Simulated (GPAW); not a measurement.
**puckered GeSe monolayer: work function by functional and basis**

How far do functional and basis move the work function of puckered GeSe monolayer? Where a layer proves gapped, the work function hangs on where the smearing puts the Fermi level, and the band edges take its place.

Main program and level: GPAW 26.7.0; GPAW, PAW setups; layer in a repeated cell with vacuum, relaxation of atoms and in-plane cell, in the first sound run; inputs show where later runs differ.

### Step 1. The starting structure

The cell holds 4 atoms: 2 Ge and 2 Se. Cell: a = 4.260 Å, b = 3.980 Å, c = 16.596 Å, α = 90.0°, β = 90.0°, γ = 90.0°. Vacuum lies along c.

### Step 2. Relaxation

The atoms are relaxed first, since the surface dipole, and with it the work function, follows the positions of the outer layers.

Input file run.py:

```python
import json
import numpy as np
from ase import Atoms
from ase.filters import FrechetCellFilter
from ase.optimize import BFGS
from gpaw import GPAW, PW

slab = Atoms(
    ['Ge', 'Se', 'Se', 'Ge'],
    positions=[
        [0.25560, 0.00000, 7.00000],
        [1.87440, 1.99000, 7.10000],
        [4.00440, 0.00000, 9.49600],
        [2.38560, 1.99000, 9.59600]],
    cell=[[4.26, 0.0, 0.0], [0.0, 3.98, 0.0], [0.0, 0.0, 16.596]],
    pbc=[True, True, True])

slab.calc = GPAW(mode=PW(600), xc='PBE', kpts={'size': (7, 7, 1), 'gamma': True},
                 occupations={'name': 'fermi-dirac', 'width': 0.05}, nbands='200%',
                 convergence={'density': 1e-05}, maxiter=200,
                 symmetry={'tolerance': 1e-3}, txt='slab.txt')
result = {}
# The in-plane cell is free; stress needs a cell that repeats along all three vectors
path = []
opt = BFGS(FrechetCellFilter(slab, mask=[1, 1, 0, 0, 0, 1]), maxstep=0.2)
opt.attach(lambda: path.append((slab.get_potential_energy(), slab.positions.tolist(), slab.get_forces().tolist())))
result['relaxed'] = bool(opt.run(fmax=0.02, steps=45))
result['path'] = path
result['cell'] = slab.cell.tolist()
print('in-plane lattice', slab.cell.cellpar().round(4)[[0, 1, 5]])
energy = slab.get_potential_energy()
fermi = slab.calc.get_fermi_level()
v = slab.calc.get_electrostatic_potential().mean((0, 1)) - fermi
n = slab.calc.get_pseudo_density().mean((0, 1))
L = slab.cell[2, 2]
z = np.arange(len(v)) * L / len(v)
low, high = slab.positions[:, 2].min(), slab.positions[:, 2].max()
below, above = np.interp([low - 4.8, high + 4.8], z, v)
slopes = [np.interp(x, z, np.gradient(v, z)) for x in (low - 4.8, high + 4.8)]
eps = np.array([[slab.calc.get_eigenvalues(k, s) for k in range(len(slab.calc.get_ibz_k_points()))]
                for s in range(slab.calc.get_number_of_spins())]) - fermi
top, bottom = eps[eps < 0].max(), eps[eps > 0].min()
dipole = slab.get_dipole_moment()[2]
print(f'energy {energy:.4f} eV, Fermi level {fermi:.4f} eV, dipole {dipole:.5f} e A')
print(f'potential 4.8 A off the faces, from the Fermi level: lower {below:.4f} eV, upper {above:.4f} eV')
print(f'slope of the potential there: lower {slopes[0]:.5f}, upper {slopes[1]:.5f} eV/A')
print(f'nearest levels on the mesh: {top:.4f} and {bottom:.4f} eV')
print('magnetic moment', round(slab.get_magnetic_moment(), 3))
result.update(energy=energy, fermi=fermi, dipole=dipole, below=below, above=above, slopes=slopes, edges=[top, bottom],
              z=z.tolist(), v=v.tolist(), n=n.tolist(), positions=slab.positions.tolist(),
              forces=slab.get_forces(apply_constraint=False).tolist(), moments=slab.get_magnetic_moments().tolist())
json.dump(result, open('result.json', 'w'))
```

On the command line:

```bash
$ OMP_NUM_THREADS=1 OPENBLAS_NUM_THREADS=1 python run.py
```

Output:

```text
Step          Energy          fmax
BFGS:    0      -16.742828        0.533195
BFGS:    1      -16.761954        0.449168
BFGS:    2      -16.807859        0.133497
BFGS:    3      -16.809482        0.132355
BFGS:    4      -16.811327        0.133872
BFGS:    5      -16.814799        0.129381
BFGS:    6      -16.819458        0.143452
BFGS:    7      -16.823493        0.151952
BFGS:    8      -16.825894        0.133981
BFGS:    9      -16.827023        0.109318
BFGS:   10      -16.827967        0.077760
BFGS:   11      -16.828879        0.062991
BFGS:   12      -16.829195        0.047316
BFGS:   13      -16.829288        0.038763
BFGS:   14      -16.829399        0.035317
BFGS:   15      -16.829617        0.048799
BFGS:   16      -16.829906        0.056807
BFGS:   17      -16.830141        0.051438
BFGS:   18      -16.830251        0.038619
BFGS:   19      -16.830297        0.028570
BFGS:   20      -16.830368        0.023184
BFGS:   21      -16.830517        0.028617
BFGS:   22      -16.830740        0.029305
BFGS:   23      -16.830958        0.020594
BFGS:   24      -16.831072        0.010959
in-plane lattice [ 4.2536  3.9783 90.    ]
energy -16.8311 eV, Fermi level -0.5653 eV, dipole 0.00114 e A
potential 4.8 A off the faces, from the Fermi level: lower 3.9898 eV, upper 3.9899 eV
slope of the potential there: lower -0.00030, upper 0.00028 eV/A
nearest levels on the mesh: -0.6056 and 0.6391 eV
magnetic moment 0.0
```

Run time: 17 min. Hardware: 1 thread of Arm Neoverse V1, shared host; peak memory 0.66 GiB.

This step gave:

* dipole along the normal: 0.001139 e·Å
* levels nearest the Fermi level on the mesh: -0.6056, 0.6391 eV from the Fermi level

Electrostatic potential energy of an electron (without an applied field's), less the Fermi level, planar mean against z:

| z (Å) | electrostatic potential energy of an electron (without an applied field's), less the Fermi level, planar mean (eV) |
| --- | --- |
| 0.0 | 3.99 |
| 0.5 | 3.99 |
| 1.0 | 3.99 |
| 1.5 | 3.99 |
| 2.0 | 3.99 |
| 2.5 | 3.99 |
| 3.0 | 3.99 |
| 3.5 | 3.99 |
| 4.0 | 3.98 |
| 4.5 | 3.96 |
| 5.0 | 3.85 |
| 5.5 | 3.38 |
| 6.0 | 1.33 |
| 6.5 | -6.76 |
| 7.0 | -21.1 |
| 7.5 | -9.40 |
| 8.0 | -0.157 |
| 8.5 | 0.510 |
| 9.0 | -6.70 |
| 9.5 | -20.8 |
| 10.0 | -9.68 |
| 10.5 | 0.470 |
| 11.0 | 3.18 |
| 11.5 | 3.81 |
| 12.0 | 3.95 |
| 12.5 | 3.98 |
| 13.0 | 3.99 |
| 13.5 | 3.99 |
| 14.0 | 3.99 |
| 14.5 | 3.99 |
| 15.0 | 3.99 |
| 15.5 | 3.99 |
| 16.0 | 3.99 |
| 16.5 | 3.99 |

The pseudo valence density, planar mean oscillates, so the rows of the table below give means over windows of 0.86 Å about each position, cut where the curve ends. Its maxima inside the range that stand out by 2 % of the span (Å: e/Å³): 6.57: 0.367, 7.43: 0.336, 9.16: 0.336, 10.03: 0.367. Its minima: 7.09: 0.123, 8.30: 0.145, 9.51: 0.123.

Pseudo valence density, planar mean against z; means over each step:

| z (Å) | pseudo valence density, planar mean (e/Å³) |
| --- | --- |
| 3.01 | 2.5e-5 |
| 3.87 | 3.1e-4 |
| 4.73 | 0.00398 |
| 5.59 | 0.0499 |
| 6.45 | 0.267 |
| 7.31 | 0.245 |
| 8.17 | 0.177 |
| 9.03 | 0.260 |
| 9.89 | 0.263 |
| 10.75 | 0.0992 |
| 11.61 | 0.00870 |
| 12.47 | 6.7e-4 |
| 13.33 | 5.4e-5 |
| 14.19 | 4.6e-6 |

The relaxation lowered the energy of the cell by 0.0882 eV (energies extrapolated to zero smearing; the optimiser's log prints free energies). The largest force left on a free atom is 0.0073 eV/Å.

### Step 3. The slab's potential

With the geometry fixed, the planar mean of the potential gives the vacuum level on each side.

This step: GPAW, PAW setups; slab in vacuum (GPAW 26.7.0).

Edit run.py of step 2 so:

```diff
@@ -3,4 +3,2 @@
 from ase import Atoms
-from ase.filters import FrechetCellFilter
-from ase.optimize import BFGS
 from gpaw import GPAW, PW
@@ -10,22 +8,15 @@
     positions=[
-        [0.25560, 0.00000, 7.00000],
-        [1.87440, 1.99000, 7.10000],
-        [4.00440, 0.00000, 9.49600],
-        [2.38560, 1.99000, 9.59600]],
-    cell=[[4.26, 0.0, 0.0], [0.0, 3.98, 0.0], [0.0, 0.0, 16.596]],
-    pbc=[True, True, True])
+        [0.17928, 0.00000, 7.09717],
+        [1.94743, 1.98916, 7.00000],
+        [4.07421, 0.00000, 9.61104],
+        [2.30606, 1.98916, 9.51382]],
+    cell=[[4.25356, -0.0, 0.0], [0.0, 3.97833, 0.0], [0.0, 0.0, 16.611]],
+    pbc=[True, True, False])
 
-slab.calc = GPAW(mode=PW(600), xc='PBE', kpts={'size': (7, 7, 1), 'gamma': True},
+slab.calc = GPAW(mode=PW(400), xc='PBE', kpts={'size': (7, 7, 1), 'gamma': True},
                  occupations={'name': 'fermi-dirac', 'width': 0.05}, nbands='200%',
                  convergence={'density': 1e-05}, maxiter=200,
+                 poissonsolver={'dipolelayer': 'xy'},
                  symmetry={'tolerance': 1e-3}, txt='slab.txt')
 result = {}
-# The in-plane cell is free; stress needs a cell that repeats along all three vectors
-path = []
-opt = BFGS(FrechetCellFilter(slab, mask=[1, 1, 0, 0, 0, 1]), maxstep=0.2)
-opt.attach(lambda: path.append((slab.get_potential_energy(), slab.positions.tolist(), slab.get_forces().tolist())))
-result['relaxed'] = bool(opt.run(fmax=0.02, steps=45))
-result['path'] = path
-result['cell'] = slab.cell.tolist()
-print('in-plane lattice', slab.cell.cellpar().round(4)[[0, 1, 5]])
 energy = slab.get_potential_energy()
```

Output:

```text
energy -16.8067 eV, Fermi level -0.5679 eV, dipole 0.00115 e A
potential 4.8 A off the faces, from the Fermi level: lower 3.9894 eV, upper 3.9895 eV
slope of the potential there: lower -0.00029, upper 0.00029 eV/A
nearest levels on the mesh: -0.6061 and 0.6396 eV
magnetic moment 0.0
```

It took 24 s on 1 thread; peak memory 0.21 GiB.

Numbers from this step:

| Quantity | Value |
| --- | --- |
| dipole along the normal | 0.001147 e·Å |
| levels nearest the Fermi level on the mesh | -0.6061, 0.6396 eV from the Fermi level |
| upper work function | 3.990 eV |
| lower work function | 3.989 eV |
| upper ionisation energy | 4.596 eV |

Table of electrostatic potential energy of an electron (without an applied field's), less the Fermi level, planar mean by z:

| z (Å) | electrostatic potential energy of an electron (without an applied field's), less the Fermi level, planar mean (eV) |
| --- | --- |
| 0.0 | 3.99 |
| 0.5 | 3.99 |
| 1.0 | 3.99 |
| 1.5 | 3.99 |
| 2.0 | 3.99 |
| 2.5 | 3.99 |
| 3.0 | 3.99 |
| 3.5 | 3.99 |
| 4.0 | 3.98 |
| 4.5 | 3.96 |
| 5.0 | 3.85 |
| 5.5 | 3.40 |
| 6.0 | 1.39 |
| 6.5 | -6.60 |
| 7.0 | -20.8 |
| 7.5 | -9.64 |
| 8.0 | -0.200 |
| 8.5 | 0.556 |
| 9.0 | -6.55 |
| 9.5 | -20.6 |
| 10.0 | -9.95 |
| 10.5 | 0.402 |
| 11.0 | 3.17 |
| 11.5 | 3.80 |
| 12.0 | 3.95 |
| 12.5 | 3.98 |
| 13.0 | 3.99 |
| 13.5 | 3.99 |
| 14.0 | 3.99 |
| 14.5 | 3.99 |
| 15.0 | 3.99 |
| 15.5 | 3.99 |
| 16.0 | 3.99 |
| 16.5 | 3.99 |

The pseudo valence density, planar mean by z:

| z (Å) | pseudo valence density, planar mean (e/Å³) |
| --- | --- |
| 0.00 | -2.9e-6 |
| 0.42 | -2.8e-6 |
| 0.83 | -2.5e-6 |
| 1.25 | -1.9e-6 |
| 1.87 | 1.8e-6 |
| 2.28 | 2.5e-6 |
| 2.70 | 6.8e-6 |
| 3.11 | 2.3e-5 |
| 3.53 | 8.1e-5 |
| 3.95 | 2.8e-4 |
| 4.36 | 9.6e-4 |
| 4.78 | 0.00330 |
| 5.40 | 0.0213 |
| 5.81 | 0.0713 |
| 6.23 | 0.209 |
| 6.64 | 0.369 |
| 7.06 | 0.117 |
| 7.47 | 0.340 |
| 7.89 | 0.209 |
| 8.51 | 0.160 |
| 8.93 | 0.291 |
| 9.34 | 0.242 |
| 9.76 | 0.241 |
| 10.17 | 0.315 |
| 10.59 | 0.125 |
| 11.00 | 0.0394 |
| 11.63 | 0.00616 |
| 12.04 | 0.00179 |
| 12.46 | 5.3e-4 |
| 12.87 | 1.6e-4 |
| 13.29 | 4.9e-5 |
| 13.70 | 1.5e-5 |
| 14.12 | 4.7e-6 |
| 14.53 | 7.7e-7 |
| 15.16 | 2.0e-6 |
| 15.57 | 2.4e-6 |
| 15.99 | 2.7e-6 |
| 16.40 | 2.9e-6 |

The layer is gapped, so the Fermi level lies somewhere inside the gap, set by smearing and numerics, and these work functions are no property of the material; the band edges below the vacuum level are. The potential is flat to 2.9e-4 eV/Å where it is read, so the vacuum is wide enough.

### Step 4. Self-consistent run: xc = "RPBE"

The same geometry under RPBE, to see how far the functional moves the levels against the vacuum.

Edit run.py of step 3 so:

```diff
@@ -15,3 +15,3 @@
 
-slab.calc = GPAW(mode=PW(400), xc='PBE', kpts={'size': (7, 7, 1), 'gamma': True},
+slab.calc = GPAW(mode=PW(400), xc='RPBE', kpts={'size': (7, 7, 1), 'gamma': True},
                  occupations={'name': 'fermi-dirac', 'width': 0.05}, nbands='200%',
```

Output:

```text
energy -15.6114 eV, Fermi level -0.4359 eV, dipole 0.00114 e A
potential 4.8 A off the faces, from the Fermi level: lower 3.8593 eV, upper 3.8594 eV
slope of the potential there: lower -0.00031, upper 0.00031 eV/A
nearest levels on the mesh: -0.6186 and 0.6497 eV
magnetic moment 0.0
```

Elapsed: 25 s, on 1 thread; peak memory 0.21 GiB.

This step gave:

- dipole along the normal: 0.001140 e·Å
- levels nearest the Fermi level on the mesh: -0.6186, 0.6497 eV from the Fermi level
- upper work function: 3.859 eV
- lower work function: 3.859 eV
- upper ionisation energy: 4.478 eV

Electrostatic potential energy of an electron (without an applied field's), less the Fermi level, planar mean against z:

| z (Å) | electrostatic potential energy of an electron (without an applied field's), less the Fermi level, planar mean (eV) |
| --- | --- |
| 0.0 | 3.86 |
| 0.5 | 3.86 |
| 1.0 | 3.86 |
| 1.5 | 3.86 |
| 2.0 | 3.86 |
| 2.5 | 3.86 |
| 3.0 | 3.86 |
| 3.5 | 3.86 |
| 4.0 | 3.85 |
| 4.5 | 3.83 |
| 5.0 | 3.72 |
| 5.5 | 3.27 |
| 6.0 | 1.26 |
| 6.5 | -6.72 |
| 7.0 | -20.9 |
| 7.5 | -9.79 |
| 8.0 | -0.341 |
| 8.5 | 0.417 |
| 9.0 | -6.70 |
| 9.5 | -20.7 |
| 10.0 | -10.1 |
| 10.5 | 0.279 |
| 11.0 | 3.04 |
| 11.5 | 3.67 |
| 12.0 | 3.81 |
| 12.5 | 3.85 |
| 13.0 | 3.86 |
| 13.5 | 3.86 |
| 14.0 | 3.86 |
| 14.5 | 3.86 |
| 15.0 | 3.86 |
| 15.5 | 3.86 |
| 16.0 | 3.86 |
| 16.5 | 3.86 |

Table of pseudo valence density, planar mean by z:

| z (Å) | pseudo valence density, planar mean (e/Å³) |
| --- | --- |
| 0.00 | -2.9e-6 |
| 0.42 | -2.8e-6 |
| 0.83 | -2.4e-6 |
| 1.25 | -1.9e-6 |
| 1.87 | 1.9e-6 |
| 2.28 | 2.8e-6 |
| 2.70 | 7.5e-6 |
| 3.11 | 2.6e-5 |
| 3.53 | 8.7e-5 |
| 3.95 | 3.0e-4 |
| 4.36 | 9.9e-4 |
| 4.78 | 0.00331 |
| 5.40 | 0.0211 |
| 5.81 | 0.0713 |
| 6.23 | 0.209 |
| 6.64 | 0.369 |
| 7.06 | 0.117 |
| 7.47 | 0.339 |
| 7.89 | 0.209 |
| 8.51 | 0.160 |
| 8.93 | 0.291 |
| 9.34 | 0.242 |
| 9.76 | 0.241 |
| 10.17 | 0.315 |
| 10.59 | 0.125 |
| 11.00 | 0.0392 |
| 11.63 | 0.00611 |
| 12.04 | 0.00182 |
| 12.46 | 5.5e-4 |
| 12.87 | 1.7e-4 |
| 13.29 | 5.2e-5 |
| 13.70 | 1.7e-5 |
| 14.12 | 5.1e-6 |
| 14.53 | 9.3e-7 |
| 15.16 | 2.0e-6 |
| 15.57 | 2.4e-6 |
| 15.99 | 2.7e-6 |
| 16.40 | 2.9e-6 |

Force by atom:

| atom | x (eV/Å) | y (eV/Å) | z (eV/Å) | size |
| --- | --- | --- | --- | --- |
| Ge1 | -0.024 | 0.000 | -0.092 | 0.095 |
| Se2 | 0.024 | 0.000 | -0.103 | 0.106 |
| Se3 | 0.024 | 0.000 | 0.103 | 0.106 |
| Ge4 | -0.024 | 0.000 | 0.092 | 0.095 |

The highest filled level lies 0.619 eV under the Fermi level, so the ionisation energy from the upper face is 3.859 + 0.619 = 4.478 eV, against 4.596 eV in the base run.

### Step 5. OptPBE vdW: xc = "optPBE-vdW"

The same geometry under optPBE-vdW, to see how far the functional moves the levels against the vacuum (the van der Waals functionals take revPBE setups).

Edit run.py of step 4 so:

```diff
@@ -15,3 +15,3 @@
 
-slab.calc = GPAW(mode=PW(400), xc='RPBE', kpts={'size': (7, 7, 1), 'gamma': True},
+slab.calc = GPAW(mode=PW(400), xc='optPBE-vdW', kpts={'size': (7, 7, 1), 'gamma': True},
                  occupations={'name': 'fermi-dirac', 'width': 0.05}, nbands='200%',
```

Output:

```text
energy -62.9936 eV, Fermi level -0.6681 eV, dipole 0.00115 e A
potential 4.8 A off the faces, from the Fermi level: lower 4.1414 eV, upper 4.1415 eV
slope of the potential there: lower -0.00035, upper 0.00035 eV/A
nearest levels on the mesh: -0.6248 and 0.6509 eV
magnetic moment 0.0
```

The job ended after 34 s (1 thread; peak memory 0.38 GiB).

Numbers from this step:

| Property | Result |
| --- | --- |
| dipole along the normal | 0.001146 e·Å |
| levels nearest the Fermi level on the mesh | -0.6248, 0.6509 eV from the Fermi level |
| upper work function | 4.141 eV |
| lower work function | 4.141 eV |
| upper ionisation energy | 4.766 eV |

Table of electrostatic potential energy of an electron (without an applied field's), less the Fermi level, planar mean by z:

| z (Å) | electrostatic potential energy of an electron (without an applied field's), less the Fermi level, planar mean (eV) |
| --- | --- |
| 0.0 | 4.14 |
| 0.5 | 4.14 |
| 1.0 | 4.14 |
| 1.5 | 4.14 |
| 2.0 | 4.14 |
| 2.5 | 4.14 |
| 3.0 | 4.14 |
| 3.5 | 4.14 |
| 4.0 | 4.13 |
| 4.5 | 4.10 |
| 5.0 | 3.98 |
| 5.5 | 3.49 |
| 6.0 | 1.43 |
| 6.5 | -6.57 |
| 7.0 | -20.8 |
| 7.5 | -9.65 |
| 8.0 | -0.268 |
| 8.5 | 0.480 |
| 9.0 | -6.58 |
| 9.5 | -20.5 |
| 10.0 | -9.92 |
| 10.5 | 0.441 |
| 11.0 | 3.25 |
| 11.5 | 3.92 |
| 12.0 | 4.09 |
| 12.5 | 4.13 |
| 13.0 | 4.14 |
| 13.5 | 4.14 |
| 14.0 | 4.14 |
| 14.5 | 4.14 |
| 15.0 | 4.14 |
| 15.5 | 4.14 |
| 16.0 | 4.14 |
| 16.5 | 4.14 |

The highest filled level lies 0.625 eV under the Fermi level, so the ionisation energy from the upper face is 4.141 + 0.625 = 4.766 eV, against 4.596 eV in the base run.

### Step 6. Self-consistent run: xc = "vdW-DF2"

The same geometry under vdW-DF2, to see how far the functional moves the levels against the vacuum (the van der Waals functionals take revPBE setups).

Edit run.py of step 5 so:

```diff
@@ -15,3 +15,3 @@
 
-slab.calc = GPAW(mode=PW(400), xc='optPBE-vdW', kpts={'size': (7, 7, 1), 'gamma': True},
+slab.calc = GPAW(mode=PW(400), xc='vdW-DF2', kpts={'size': (7, 7, 1), 'gamma': True},
                  occupations={'name': 'fermi-dirac', 'width': 0.05}, nbands='200%',
```

Output:

```text
energy -273.4863 eV, Fermi level -1.1125 eV, dipole 0.00114 e A
potential 4.8 A off the faces, from the Fermi level: lower 4.6459 eV, upper 4.6460 eV
slope of the potential there: lower -0.00344, upper 0.00344 eV/A
nearest levels on the mesh: -0.2574 and 0.2278 eV
magnetic moment 0.0
```

Elapsed: 51 s, on 1 thread; peak memory 0.38 GiB.

Numbers from this step:

| Quantity | Value |
| --- | --- |
| dipole along the normal | 0.001141 e·Å |
| levels nearest the Fermi level on the mesh | -0.2574, 0.2278 eV from the Fermi level |
| upper work function | 4.646 eV |
| lower work function | 4.646 eV |
| upper ionisation energy | 4.903 eV |

The electrostatic potential energy of an electron (without an applied field's), less the Fermi level, planar mean by z:

| z (Å) | electrostatic potential energy of an electron (without an applied field's), less the Fermi level, planar mean (eV) |
| --- | --- |
| 0.0 | 4.65 |
| 0.5 | 4.65 |
| 1.0 | 4.65 |
| 1.5 | 4.65 |
| 2.0 | 4.65 |
| 2.5 | 4.64 |
| 3.0 | 4.64 |
| 3.5 | 4.64 |
| 4.0 | 4.63 |
| 4.5 | 4.59 |
| 5.0 | 4.46 |
| 5.5 | 3.94 |
| 6.0 | 1.83 |
| 6.5 | -6.19 |
| 7.0 | -20.4 |
| 7.5 | -9.34 |
| 8.0 | -0.0698 |
| 8.5 | 0.662 |
| 9.0 | -6.29 |
| 9.5 | -20.2 |
| 10.0 | -9.54 |
| 10.5 | 0.831 |
| 11.0 | 3.69 |
| 11.5 | 4.40 |
| 12.0 | 4.58 |
| 12.5 | 4.62 |
| 13.0 | 4.64 |
| 13.5 | 4.64 |
| 14.0 | 4.64 |
| 14.5 | 4.65 |
| 15.0 | 4.65 |
| 15.5 | 4.65 |
| 16.0 | 4.65 |
| 16.5 | 4.65 |

The highest filled level lies 0.257 eV under the Fermi level, so the ionisation energy from the upper face is 4.646 + 0.257 = 4.903 eV, against 4.596 eV in the base run. The gap on the mesh falls from 1.25 to 0.485 eV, more than a change of this kind should bring; an empty state of the vacuum under the conduction band is the likely cause.

### Step 7. Self-consistent run: xc = "LDA"

The same geometry under LDA, to see how far the functional moves the levels against the vacuum.

Edit run.py of step 6 so:

```diff
@@ -15,3 +15,3 @@
 
-slab.calc = GPAW(mode=PW(400), xc='vdW-DF2', kpts={'size': (7, 7, 1), 'gamma': True},
+slab.calc = GPAW(mode=PW(400), xc='LDA', kpts={'size': (7, 7, 1), 'gamma': True},
                  occupations={'name': 'fermi-dirac', 'width': 0.05}, nbands='200%',
```

Output:

```text
energy -19.0601 eV, Fermi level -0.8983 eV, dipole 0.00116 e A
potential 4.8 A off the faces, from the Fermi level: lower 4.3075 eV, upper 4.3075 eV
slope of the potential there: lower -0.00027, upper 0.00027 eV/A
nearest levels on the mesh: -0.5869 and 0.6143 eV
magnetic moment 0.0
```

Wall time 26 s (1 thread); peak memory 0.2 GiB.

This step gave:

| Property | Result |
| --- | --- |
| dipole along the normal | 0.001161 e·Å |
| levels nearest the Fermi level on the mesh | -0.5869, 0.6143 eV from the Fermi level |
| upper work function | 4.308 eV |
| lower work function | 4.307 eV |
| upper ionisation energy | 4.894 eV |

The highest filled level lies 0.587 eV under the Fermi level, so the ionisation energy from the upper face is 4.308 + 0.587 = 4.894 eV, against 4.596 eV in the base run.

[end of part 1 of 2]

[Logs are printed without paths, hosts, clocks, repeated set-up lines and the standing remarks that a program may print on its own settings, such as how far it seeks lower states.]

[Hosts, paths, dates, database ids (printed as entryN), source tags and the programs' standing remarks are cut or masked in the printed files.]
